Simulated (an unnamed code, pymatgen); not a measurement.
**RbZnCl₃: diffraction from a script**

Wanted: positions, intensities and indices of the lines of RbZnCl3. A made-up structure: cell and coordinates come from a PBE relaxation of a made-up starting structure.

Library: pymatgen 2026.9.24; kinematic powder X-ray diffraction, neutral independent atoms without anomalous dispersion, Lorentz-polarisation factor of an unpolarised beam without monochromator. For the neutron runs: kinematic powder neutron diffraction, constant wavelength, bound coherent scattering lengths of natural elements, Lorentz factor 1/(sin² θ cos θ), nuclear scattering alone.

## Run 1: Cu Kα1 X-rays, λ = 1.54056 Å

POSCAR:

```
sample
1.0
    5.0072580500     0.0000000000     0.0000000000
    0.0000000000     5.0072580500     0.0000000000
    0.0000000000     0.0000000000     5.0072580500
Rb Zn Cl
1 1 3
Direct
0.00000000 0.00000000 0.00000000
0.50000000 0.50000000 0.50000000
0.50000000 0.00000000 0.50000000
0.00000000 0.50000000 0.50000000
0.50000000 0.50000000 0.00000000
```

run.py:

```python
from pymatgen.analysis.diffraction.xrd import XRDCalculator
from pymatgen.core import Structure

s = Structure.from_file("POSCAR")
print(s.composition.formula, "|", len(s), "sites | density %.3f g/cm^3" % s.density)
calc = XRDCalculator(wavelength="CuKa1")
pat = calc.get_pattern(s, two_theta_range=(5, 80))
print("2theta      d       I   hkl x multiplicity")
for tt, d, i, hkls in zip(pat.x, pat.d_hkls, pat.y, pat.hkls):
    if i >= 1:
        print("%7.3f %7.4f %7.2f  " % (tt, d, i) + " ".join("(" + " ".join(map(str, h["hkl"])) + ")x%d" % h["multiplicity"] for h in hkls))
```

```console
$ python run.py
```

```text
Rb1 Zn1 Cl3 | 5 sites | density 3.402 g/cm^3
2theta      d       I   hkl x multiplicity
 17.698  5.0073    4.43  (1 0 0)x6
 25.131  3.5407  100.00  (1 1 0)x12
 30.906  2.8909   41.33  (1 1 1)x8
 35.837  2.5036   94.03  (2 0 0)x6
 40.239  2.2393    1.55  (2 1 0)x24
 44.273  2.0442   45.00  (2 1 1)x24
 51.584  1.7703   61.09  (2 2 0)x12
 58.217  1.5834   19.86  (3 1 0)x24
 61.355  1.5097   13.95  (3 1 1)x24
 64.402  1.4455   20.06  (2 2 2)x8
 70.282  1.3382   22.37  (3 2 1)x48
 75.952  1.2518    9.21  (4 0 0)x6
```

Time and hardware: 1.9 s on 4 threads of Arm Neoverse V1, with other jobs on the host, peak memory 0.16 GiB.

12 lines are printed; the strongest is 110 at 25.13° (d = 3.541 Å).

## Run 2: neutrons of λ = 1.225 Å

Changes to run.py:

```diff
@@ -1 +1 @@
-from pymatgen.analysis.diffraction.xrd import XRDCalculator
+from pymatgen.analysis.diffraction.neutron import NDCalculator
@@ -6,2 +6,2 @@
-calc = XRDCalculator(wavelength="CuKa1")
-pat = calc.get_pattern(s, two_theta_range=(5, 80))
+calc = NDCalculator(wavelength=1.225)
+pat = calc.get_pattern(s, two_theta_range=(10, 80))
```

```console
$ python run.py
```

```text
Rb1 Zn1 Cl3 | 5 sites | density 3.402 g/cm^3
2theta      d       I   hkl x multiplicity
 14.052  5.0073   14.64  (1 0 0)x6
 19.923  3.5407    2.26  (1 1 0)x12
 24.464  2.8909   90.03  (1 1 1)x8
 28.322  2.5036   96.76  (2 0 0)x6
 31.748  2.2393   12.09  (2 1 0)x24
 34.870  2.0442    1.55  (2 1 1)x24
 40.483  1.7703  100.00  (2 2 0)x12
 43.057  1.6691    8.68  (3 0 0)x6 (2 2 1)x24
 47.870  1.5097   78.76  (3 1 1)x24
 50.142  1.4455   46.04  (2 2 2)x8
 52.340  1.3888    4.98  (3 2 0)x24
 54.476  1.3382    1.43  (3 2 1)x48
 58.588  1.2518   26.90  (4 0 0)x6
 60.576  1.2144    7.92  (3 2 2)x24 (4 1 0)x24
 64.443  1.1487   49.26  (3 3 1)x24
 66.329  1.1197   89.67  (4 2 0)x24
 68.188  1.0927    6.69  (4 2 1)x48
 73.633  1.0221   78.13  (4 2 2)x24
 75.412  1.0015    3.67  (4 3 0)x24 (5 0 0)x6
 77.177  0.9820    1.31  (5 1 0)x24 (4 3 1)x48
 78.930  0.9636   50.65  (3 3 3)x8 (5 1 1)x24
```

Run time: 1.7 s on 4 threads of Arm Neoverse V1, with other jobs on the host, peak memory 0.16 GiB.

21 lines are printed; the strongest is 220 at 40.48° (d = 1.770 Å).

## Run 3

File sample.cif:

```cif
data_sample
_cell_length_a 5.00726
_cell_length_b 5.00726
_cell_length_c 5.00726
_cell_angle_alpha 90.0000
_cell_angle_beta 90.0000
_cell_angle_gamma 90.0000
_space_group_name_H-M_alt 'Pm-3m'
_space_group_IT_number 221
loop_
_space_group_symop_operation_xyz
  'x,y,z'
  '-x,-y,-z'
  '-y,x,z'
  'y,-x,-z'
  '-x,-y,z'
  'x,y,-z'
  'y,-x,z'
  '-y,x,-z'
  'x,-y,-z'
  '-x,y,z'
  '-y,-x,-z'
  'y,x,z'
  '-x,y,-z'
  'x,-y,z'
  'y,x,-z'
  '-y,-x,z'
  'z,x,y'
  '-z,-x,-y'
  'z,-y,x'
  '-z,y,-x'
  'z,-x,-y'
  '-z,x,y'
  'z,y,-x'
  '-z,-y,x'
  '-z,x,-y'
  'z,-x,y'
  '-z,-y,-x'
  'z,y,x'
  '-z,-x,y'
  'z,x,-y'
  '-z,y,x'
  'z,-y,-x'
  'y,z,x'
  '-y,-z,-x'
  'x,z,-y'
  '-x,-z,y'
  '-y,z,-x'
  'y,-z,x'
  '-x,z,y'
  'x,-z,-y'
  '-y,-z,x'
  'y,z,-x'
  '-x,-z,-y'
  'x,z,y'
  'y,-z,-x'
  '-y,z,x'
  'x,-z,y'
  '-x,z,-y'
loop_
_atom_site_label
_atom_site_type_symbol
_atom_site_fract_x
_atom_site_fract_y
_atom_site_fract_z
_atom_site_occupancy
  Rb1 Rb 0.000000 0.000000 0.000000 1
  Zn1 Zn 0.500000 0.500000 0.500000 1
  Cl1 Cl 0.500000 0.000000 0.500000 1
```

run.py:

```python
from pymatgen.analysis.diffraction.xrd import XRDCalculator
from pymatgen.core import Structure

s = Structure.from_file("sample.cif")
print(s.composition.formula, "|", len(s), "sites | density %.3f g/cm^3" % s.density)
calc = XRDCalculator(wavelength="CuKa1")
pat = calc.get_pattern(s, two_theta_range=(0, 1.57))
rows = sorted(zip(pat.y, pat.x, pat.d_hkls, pat.hkls), key=lambda r: -r[0])[:25]
print("the strongest lines\n     I   2theta       d  hkl")
for i, tt, d, hkls in rows:
    print("%6.1f %8.3f %7.4f  " % (i, tt, d) + " ".join("(" + " ".join(map(str, h["hkl"])) + ")x%d" % h["multiplicity"] for h in hkls))
```

```console
$ python run.py
```

```text
Rb1 Zn1 Cl3 | 5 sites | density 3.402 g/cm^3
ValueError: max() iterable argument is empty
```

Time and hardware: 1.5 s on 4 threads of Arm Neoverse V1, on a shared host, peak memory 0.16 GiB.

What went wrong?

The fault: two-theta range typed in radians. The range is in degrees of 2θ, so 0 to 1.57 holds next to nothing. This output isn't the pattern of the compound under the conditions meant.

**Reading.** The cell of run 1 is cubic, Pm-3m. In the true structure no condition holds for general hkl: the lattice is primitive. The space group sets no further condition on zones or rows. Absences alone leave P23, Pm-3, P432, P-43m and Pm-3m; intensities must choose among them.

[Logs are printed without paths, hosts, clocks, repeated set-up lines and the standing remarks that a program may print on its own settings, such as how far it seeks lower states.]

[A formula made up here can match a known compound.]
